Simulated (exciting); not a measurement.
# Electron–core-hole interaction in the Si L₂,₃ spectrum of SiO2 (Stishovite)

How far do the exchange and direct terms reshape the Si L₂,₃ edge of SiO2 (Stishovite)?

Method: X-ray absorption, core-level Bethe-Salpeter equation, exchange and statically screened direct term, Tamm-Dancoff, all-electron LAPW+lo PBE, in exciting sodium.

## 1. The structure

It takes space group P4_2/mnm (No. 136, tetragonal). The conventional cell has a = 4.177 Å, b = 4.177 Å, c = 2.665 Å, α = 90.00°, β = 90.00°, γ = 90.00°. Si has 6 O at 1.76 to 1.81 Å nearest. O has 3 Si at 1.76 to 1.81 Å nearest. Farther neighbours and most contacts between anions are not listed.

Coordinates:

```xyz
6
Lattice="4.1773 0.0000 0.0000 0.0000 4.1773 0.0000 0.0000 0.0000 2.6652" Properties=species:S:1:pos:R:3 pbc="T T T"
Si    2.0886    2.0886    1.3326
Si    0.0000    0.0000    0.0000
O     3.3665    0.8108    1.3326
O     2.8995    2.8995    0.0000
O     0.8108    3.3665    1.3326
O     1.2778    1.2778    0.0000
```

Differences between curves are given as r.m.s. difference over r.m.s. height.

## 2. Ground state

The species files are the program's own, with muffin-tin radii set in the input.

The input, input.xml:

```
<input>
  <title>SiO2</title>
  <structure speciespath="." autormt="false" epslat="1.0e-5">
    <crystal>
      <basevect>7.8939529390 0.0000000000 0.0000000000</basevect>
      <basevect>0.0000000000 7.8939529390 0.0000000000</basevect>
      <basevect>0.0000000000 0.0000000000 5.0364980664</basevect>
    </crystal>
    <species speciesfile="Si.xml" rmt="1.868">
      <atom coord="0.5000000000 0.5000000000 0.5000000000"/>
      <atom coord="0.0000000000 0.0000000000 0.0000000000"/>
    </species>
    <species speciesfile="O.xml" rmt="1.354">
      <atom coord="0.8059000000 0.1941000000 0.5000000000"/>
      <atom coord="0.6941000000 0.6941000000 0.0000000000"/>
      <atom coord="0.1941000000 0.8059000000 0.5000000000"/>
      <atom coord="0.3059000000 0.3059000000 0.0000000000"/>
    </species>
  </structure>
  <groundstate do="fromscratch" xctype="GGA_PBE" ngridk="4 4 6" rgkmax="7" gmaxvr="14" nempty="8" swidth="0.001" maxscl="100" epsengy="1e-5"/>
</input>
```

Command:

```sh
OMP_NUM_THREADS=1 mpirun -n 2 exciting
```

Numbers of over 12 decimals in the logs are rounded to 6 here.

What it wrote:

```text
EXCITING SODIUM started
********************************************************************************
* Ground-state run starting from atomic densities                              *
********************************************************************************
+ Starting initialization                                                      +
[... lattice and species ...]
 Spin treatment                             :    spin-unpolarised
 Number of Bravais lattice symmetries       :      16
[...]
+ Self-consistent loop stopped                                                 +
 STATE.OUT is written
********************************************************************************
* Groundstate module stopped                                                   *
********************************************************************************
 Total time spent (seconds)                 :       179.45
- CAUTION! Warnings have been written in file WARNING.OUT !                    -
| EXCITING SODIUM stopped                                                      =
[key lines of the parts left out:]
Total energy                               :      -881.37847610
Fermi energy                               :         0.42259202
```

It took 3 min on 2 MPI ranks of Arm Neoverse V1, shared host.

The warnings file holds hints only, no warning.

The mesh shows a gap of 5.65 eV. Core levels (Dirac, from the valence top):

| atom | level | energy (eV) |
| --- | --- | --- |
| Si | 1s1/2 | -1780.9 |
| Si | 2s1/2 | -134.2 |
| Si | 2p1/2 | -90.8 |
| Si | 2p3/2 | -90.1 |
| O | 1s1/2 | -505.1 |

## 3. A richer basis for the empty states

Each species file gets more local orbitals, built from u and its energy derivative at 0.15 Ha and u at 0.9 Ha.

input.xml is that of step 2.

The input, SPECIES.xml, added lines:

```
<lo l="L">  <!-- L = 0, 1, 2 -->
  <wf matchingOrder="0" trialEnergy="0.1500" searchE="false"/>
  <wf matchingOrder="1" trialEnergy="0.1500" searchE="false"/>
  <wf matchingOrder="0" trialEnergy="0.9000" searchE="false"/>
</lo>
```

Command:

```sh
OMP_NUM_THREADS=1 mpirun -n 2 exciting
```

What it wrote:

```text
EXCITING SODIUM started
********************************************************************************
* Ground-state run starting from atomic densities                              *
********************************************************************************
+ Starting initialization                                                      +
[... lattice and species ...]
 Spin treatment                             :    spin-unpolarised
 Number of Bravais lattice symmetries       :      16
[...]
+ Self-consistent loop stopped                                                 +
 STATE.OUT is written
********************************************************************************
* Groundstate module stopped                                                   *
********************************************************************************
 Total time spent (seconds)                 :       182.88
- CAUTION! Warnings have been written in file WARNING.OUT !                    -
| EXCITING SODIUM stopped                                                      =
[key lines of the parts left out:]
Total energy                               :      -881.38011096
Fermi energy                               :         0.42335317
```

It took 3.1 min on 2 MPI ranks.

Against the first ground state the total energy moves by -7 meV an atom and the gap by 0.00 eV.

## 4. Screening, kernels and BSE for Si atom 1

The absorber has 4 O at 1.76 Å and 2 O at 1.81 Å (octahedral, site symmetry mmm).

input.xml, as its differences from that of step 3:

```diff
@@ -19,3 +19,19 @@
   </structure>
-  <groundstate do="fromscratch" xctype="GGA_PBE" ngridk="4 4 6" rgkmax="7" gmaxvr="14" nempty="8" swidth="0.001" maxscl="100" epsengy="1e-5"/>
+  <groundstate do="skip" xctype="GGA_PBE" ngridk="4 4 6" rgkmax="7" gmaxvr="14" nempty="8" swidth="0.001" maxscl="100" epsengy="1e-5"/>
+  <xs xstype="BSE" ngridk="3 3 5" ngridq="3 3 5" vkloff="0.097 0.273 0.493" rgkmax="7" nempty="22" gqmax="3" lmaxapwwf="5" lmaxemat="3" broad="0.01654" tevout="true">
+    <energywindow intv="3.077 4.717" points="446"/>
+    <screening screentype="full" nempty="40"/>
+    <BSE xas="true" xasspecies="1" xasatom="1" xasedge="L23" bsetype="singlet" nstlxas="1 18"/>
+    <qpointset>
+      <qpoint>0 0 0</qpoint>
+    </qpointset>
+    <plan>
+      <doonly task="xsgeneigvec"/>
+      <doonly task="writepmatxs"/>
+      <doonly task="scrgeneigvec"/>
+      <doonly task="scrwritepmat"/>
+      <doonly task="screen"/>
+      <doonly task="scrcoulint"/>
+    </plan>
+  </xs>
 </input>
```

The input, input.xml for the exchange start (cutoff and plan only):

```
  gqmax="2.5"
  <plan>
    <doonly task="exccoulint"/>
  </plan>
```

The input, input.xml for the last start (plan only):

```
  <plan>
    <doonly task="bse"/>
  </plan>
```

Command:

```sh
OMP_NUM_THREADS=1 mpirun -n 2 exciting
OMP_NUM_THREADS=1 mpirun -n 2 exciting
OMP_NUM_THREADS=2 exciting
```

What it wrote:

```text
| EXCITING SODIUM started for task xsgeneigvec ( 301)                          =
One-shot GS runs for BSE calculations
One-shot GS runs for k+qmt/2 grids
Info(xsgeneigvec): Generating eigenvectors for Q-point      1
Info(xsgeneigvec): Generation of eigenvectors finished
| EXCITING SODIUM started for task writepmatxs ( 320)                          =
Info(writepmatxs): Momentum matrix elements finished
| EXCITING SODIUM started for task scrgeneigvec ( 401)                         =
One-shot GS runs for BSE calculations
One-shot GS runs for k+qmt/2 grids
[...]
Info(setup_bse_block): Setting up RR part of hamiltonian
Info(setup_bse_block): Singlet spin state
Info(bse): Diagonalizing RR Hamiltonian (TDA)
Info(bse): Invoking Lapack routine ZHEEVR
      4860 eigen solutions found in the interval:
         i1=       1 i2=    4860
Info(bse): Writing excition energies and oscillator strengths to text file.
Info(makespectrum_dist): Making spectrum using formula for coupling with time reversed AR basis.
Info(makespectrum_dist): Using formalism for vanishing momentum transfer.
Info(writederived): Writing quantities derived from the macroscopic dielectric function.
Info(bselauncher): Spectrum finished for iqmt=  1
Info(bselauncher): All done for BSE type singlet
```

Elapsed: 19 min, on 2 MPI ranks.

Wall time by task: xsgeneigvec 29 s, writepmatxs 8.4 s, scrgeneigvec 28 s, scrwritepmat 5.6 s, screen 2.7 min, scrcoulint 4.5 min, exccoulint 8.8 min, bse 1.7 min.

The Si L₂,₃ spectrum of Si atom 1 (energy from the Kohn–Sham onset, core level to the lowest empty state found on the meshes used, 95.72 eV; the ground-state mesh sets it, and the shifted mesh has its lowest transition 0.61 eV above it; Im ε scaled to the maximum of the singlet run; cut below the end of the band set):

| E (eV) | isotropic | ε ⊥ c | ε ∥ c |
| --- | --- | --- | --- |
| -7.0 | 0.02 | 0.02 | 0.02 |
| -6.5 | 0.02 | 0.03 | 0.02 |
| -6.0 | 0.03 | 0.03 | 0.03 |
| -5.5 | 0.04 | 0.04 | 0.03 |
| -5.0 | 0.06 | 0.06 | 0.05 |
| -4.5 | 0.09 | 0.10 | 0.07 |
| -4.0 | 0.17 | 0.19 | 0.13 |
| -3.5 | 0.40 | 0.45 | 0.30 |
| -3.0 | 0.96 | 1.07 | 0.73 |
| -2.5 | 0.81 | 0.89 | 0.65 |
| -2.0 | 0.48 | 0.52 | 0.39 |
| -1.5 | 0.20 | 0.22 | 0.17 |
| -1.0 | 0.13 | 0.13 | 0.12 |
| -0.5 | 0.11 | 0.11 | 0.12 |
| 0.0 | 0.15 | 0.13 | 0.18 |
| 0.5 | 0.23 | 0.18 | 0.33 |
| 1.0 | 0.24 | 0.18 | 0.34 |
| 1.5 | 0.22 | 0.18 | 0.29 |
| 2.0 | 0.20 | 0.18 | 0.26 |
| 2.5 | 0.22 | 0.20 | 0.26 |
| 3.0 | 0.27 | 0.26 | 0.29 |
| 3.5 | 0.40 | 0.40 | 0.41 |
| 4.0 | 0.61 | 0.61 | 0.61 |
| 4.5 | 0.81 | 0.84 | 0.75 |
| 5.0 | 0.74 | 0.79 | 0.65 |
| 5.5 | 0.61 | 0.65 | 0.54 |
| 6.0 | 0.52 | 0.53 | 0.50 |
| 6.5 | 0.49 | 0.51 | 0.45 |
| 7.0 | 0.42 | 0.44 | 0.37 |
| 7.5 | 0.35 | 0.37 | 0.32 |
| 8.0 | 0.32 | 0.33 | 0.30 |
| 8.5 | 0.32 | 0.32 | 0.31 |
| 9.0 | 0.31 | 0.32 | 0.30 |
| 9.5 | 0.29 | 0.29 | 0.29 |
| 10.0 | 0.28 | 0.28 | 0.29 |
| 10.5 | 0.32 | 0.31 | 0.32 |
| 11.0 | 0.34 | 0.33 | 0.36 |
| 11.5 | 0.34 | 0.32 | 0.37 |
| 12.0 | 0.32 | 0.30 | 0.36 |
| 12.5 | 0.27 | 0.25 | 0.31 |
| 13.0 | 0.24 | 0.23 | 0.26 |
| 13.5 | 0.23 | 0.22 | 0.25 |
| 14.0 | 0.23 | 0.23 | 0.24 |

Maxima (height): -2.9 eV (1.00), 1.1 eV (0.24), 4.6 eV (0.81) and 11.0 eV (0.34).

The Hamiltonian has 4860 rows. The lowest groups of eigenvalues and the brightest ones, on the scale above (the program counts from the shifted mesh's onset, 0.61 eV higher). Core spinors bring spin-forbidden partners, so dark means forbidden by spin or by symmetry, and the shifted mesh splits states that symmetry would keep together:

| energy (eV) | states within 10 meV | relative strength |
| --- | --- | --- |
| -2.971 | 2 | 0.55 |
| -2.941 | 1 | 0.50 |
| -2.928 | 1 | 0.86 |
| -2.310 | 2 | 1.00 |
| -0.213 | 4 | 0.034 |
| -0.156 | 4 | 0.0011 |
| 0.496 | 2 | 0.13 |
| 4.371 | 5 | 0.15 |
| 4.498 | 6 | 0.12 |

## 5. Independent particles

input.xml, as its differences from that of step 4:

```diff
@@ -23,3 +23,3 @@
     <screening screentype="full" nempty="40"/>
-    <BSE xas="true" xasspecies="1" xasatom="1" xasedge="L23" bsetype="singlet" nstlxas="1 18"/>
+    <BSE xas="true" xasspecies="1" xasatom="1" xasedge="L23" bsetype="IP" nstlxas="1 18"/>
     <qpointset>
@@ -28,8 +28,3 @@
     <plan>
-      <doonly task="xsgeneigvec"/>
-      <doonly task="writepmatxs"/>
-      <doonly task="scrgeneigvec"/>
-      <doonly task="scrwritepmat"/>
-      <doonly task="screen"/>
-      <doonly task="scrcoulint"/>
+      <doonly task="bse"/>
     </plan>
```

Command:

```sh
OMP_NUM_THREADS=2 exciting
```

What it wrote:

```text
| EXCITING SODIUM started for task bse ( 445)                                  =
Info(bselauncher): Init time:    0.423220
Info(bselauncher): Setting up and diagonalizing BSE Hamiltonian.
Info(bselauncher): Using momentum transfer vectors from list :   1 to  1
Info(bselauncher): Distributing qmt-points over   1 processes.
Info(bselauncher): BSE type: IP
Info(bselauncher): Momentum transfer list index: iqmt=  1
Info(bselauncher): Momentum transfer: vqmtl=   0.000   0.000   0.000
Info(bse): Inspecting occupations...
Info(setranges_modxs): Number of non-reduced k-points:       45
[...]
highest unoccupied state:  34
  Opening gap with a scissor of:      0.000/H      0.000/eV
Info(select_transitions): Number of participating transitions:    4860
Info(bse): Selecting transitions...
Info(bse):bsegap (eV):    96.323158
Info(bse): IP requested, nothing much to do
Info(bse): Writing excition energies and oscillator strengths to text file.
Info(makespectrum_dist): Making spectrum using formula for coupling with time reversed AR basis.
Info(makespectrum_dist): Using formalism for vanishing momentum transfer.
Info(writederived): Writing quantities derived from the macroscopic dielectric function.
Info(bselauncher): Spectrum finished for iqmt=  1
Info(bselauncher): All done for BSE type IP
```

Elapsed: 1.5 s, on 2 threads.

Maxima (height): 2.5 eV (0.61), 8.4 eV (0.52), 9.9 eV (0.49) and 13.2 eV (0.48). The spectrum differs from the singlet run by 74 % r.m.s. Moving the earlier curve by +5.3 eV leaves 39 %. The highest maximum lies at 2.5 eV (0.61), against -2.9 eV (1.00).

## 6. Exchange alone

input.xml, as its differences from that of step 5:

```diff
@@ -23,3 +23,3 @@
     <screening screentype="full" nempty="40"/>
-    <BSE xas="true" xasspecies="1" xasatom="1" xasedge="L23" bsetype="IP" nstlxas="1 18"/>
+    <BSE xas="true" xasspecies="1" xasatom="1" xasedge="L23" bsetype="RPA" nstlxas="1 18"/>
     <qpointset>
```

Command:

```sh
OMP_NUM_THREADS=2 exciting
```

What it wrote:

```text
| EXCITING SODIUM started for task bse ( 445)                                  =
Info(bselauncher): Init time:    0.423193
Info(bselauncher): Setting up and diagonalizing BSE Hamiltonian.
Info(bselauncher): Using momentum transfer vectors from list :   1 to  1
Info(bselauncher): Distributing qmt-points over   1 processes.
Info(bselauncher): BSE type: RPA
Info(bselauncher): Momentum transfer list index: iqmt=  1
Info(bselauncher): Momentum transfer: vqmtl=   0.000   0.000   0.000
Info(bse): Inspecting occupations...
Info(setranges_modxs): Number of non-reduced k-points:       45
[...]
Info(setup_bse_block): Setting up RR part of hamiltonian
Info(setup_bse_block): Using RPA approximation
Info(bse): Diagonalizing RR Hamiltonian (TDA)
Info(bse): Invoking Lapack routine ZHEEVR
      4860 eigen solutions found in the interval:
         i1=       1 i2=    4860
Info(bse): Writing excition energies and oscillator strengths to text file.
Info(makespectrum_dist): Making spectrum using formula for coupling with time reversed AR basis.
Info(makespectrum_dist): Using formalism for vanishing momentum transfer.
Info(writederived): Writing quantities derived from the macroscopic dielectric function.
Info(bselauncher): Spectrum finished for iqmt=  1
Info(bselauncher): All done for BSE type RPA
```

Wall time 1.7 min (2 threads).

Maxima (height): 2.6 eV (0.58), 8.5 eV (0.50), 10.0 eV (0.49) and 13.6 eV (0.49). Against the independent-particle run the r.m.s. difference is 4 %. The highest maximum lies at 2.6 eV (0.58), against 2.5 eV (0.61).

## 7. A changed run

In this try the input is made faulty on purpose, to show what that does.

input.xml, as its differences from that of step 6:

```diff
@@ -22,4 +22,4 @@
     <energywindow intv="3.077 4.717" points="446"/>
-    <screening screentype="full" nempty="40"/>
-    <BSE xas="true" xasspecies="1" xasatom="1" xasedge="L23" bsetype="RPA" nstlxas="1 18"/>
+    <screening screentype="full" nempty="8"/>
+    <BSE xas="true" xasspecies="1" xasatom="1" xasedge="L23" bsetype="singlet" nstlxas="1 18"/>
     <qpointset>
@@ -28,3 +28,6 @@
     <plan>
-      <doonly task="bse"/>
+      <doonly task="scrgeneigvec"/>
+      <doonly task="scrwritepmat"/>
+      <doonly task="screen"/>
+      <doonly task="scrcoulint"/>
     </plan>
```

The input, input.xml for the last start (plan only):

```
  <plan>
    <doonly task="bse"/>
  </plan>
```

Command:

```sh
OMP_NUM_THREADS=1 mpirun -n 2 exciting
OMP_NUM_THREADS=2 exciting
```

What it wrote:

```text
| EXCITING SODIUM started for task scrgeneigvec ( 401)                         =
One-shot GS runs for BSE calculations
One-shot GS runs for k+qmt/2 grids
Info(xsgeneigvec): Generating eigenvectors for Q-point      1
Using screening GS parameters.
Info(xsgeneigvec): Generation of eigenvectors finished
| EXCITING SODIUM started for task scrwritepmat ( 420)                         =
Info(writepmatxs): Momentum matrix elements finished
Info(scrwritepmat): Momentum matrix elements for screening finished
| EXCITING SODIUM started for task screen ( 430)                               =
[...]
Info(setup_bse_block): Setting up RR part of hamiltonian
Info(setup_bse_block): Singlet spin state
Info(bse): Diagonalizing RR Hamiltonian (TDA)
Info(bse): Invoking Lapack routine ZHEEVR
      4860 eigen solutions found in the interval:
         i1=       1 i2=    4860
Info(bse): Writing excition energies and oscillator strengths to text file.
Info(makespectrum_dist): Making spectrum using formula for coupling with time reversed AR basis.
Info(makespectrum_dist): Using formalism for vanishing momentum transfer.
Info(writederived): Writing quantities derived from the macroscopic dielectric function.
Info(bselauncher): Spectrum finished for iqmt=  1
Info(bselauncher): All done for BSE type singlet
```

Wall time 8 min (2 MPI ranks).

Wall time by task: scrgeneigvec 26 s, scrwritepmat 4.2 s, screen 70 s, scrcoulint 4.6 min, bse 1.8 min.

The input has a fault: far too few empty states in the screening. The spectrum differs from the singlet run by 55 % r.m.s. Moving the earlier curve by -0.9 eV leaves 13 %. The highest maximum lies at -3.9 eV (1.03), against -2.9 eV (1.00). The first bright state moves from -2.97 to -3.94 eV. Too few states underscreen, so the attraction is too strong.

| E (eV) | first run | this run |
| --- | --- | --- |
| -7.0 | 0.02 | 0.03 |
| -6.0 | 0.03 | 0.06 |
| -5.0 | 0.06 | 0.16 |
| -4.0 | 0.17 | 0.96 |
| -3.0 | 0.96 | 0.52 |
| -2.0 | 0.48 | 0.12 |
| -1.0 | 0.13 | 0.09 |
| 0.0 | 0.15 | 0.23 |
| 1.0 | 0.24 | 0.28 |
| 2.0 | 0.20 | 0.26 |
| 3.0 | 0.27 | 0.46 |
| 4.0 | 0.61 | 0.88 |
| 5.0 | 0.74 | 0.59 |
| 6.0 | 0.52 | 0.43 |
| 7.0 | 0.42 | 0.33 |
| 8.0 | 0.32 | 0.28 |
| 9.0 | 0.31 | 0.27 |
| 10.0 | 0.28 | 0.27 |
| 11.0 | 0.34 | 0.31 |
| 12.0 | 0.32 | 0.26 |
| 13.0 | 0.24 | 0.20 |
| 14.0 | 0.23 | 0.21 |

(Continued in part 2 of 2.)

[Banner, clock and machine lines of the logs are left out without a mark of their own.]

[Logs are printed without paths, hosts, clocks, repeated set-up lines and the standing remarks that a program may print on its own settings, such as how far it seeks lower states.]

[Hosts, paths, dates, database ids (printed as entryN), source tags and the programs' standing remarks are cut or masked in the printed files.]
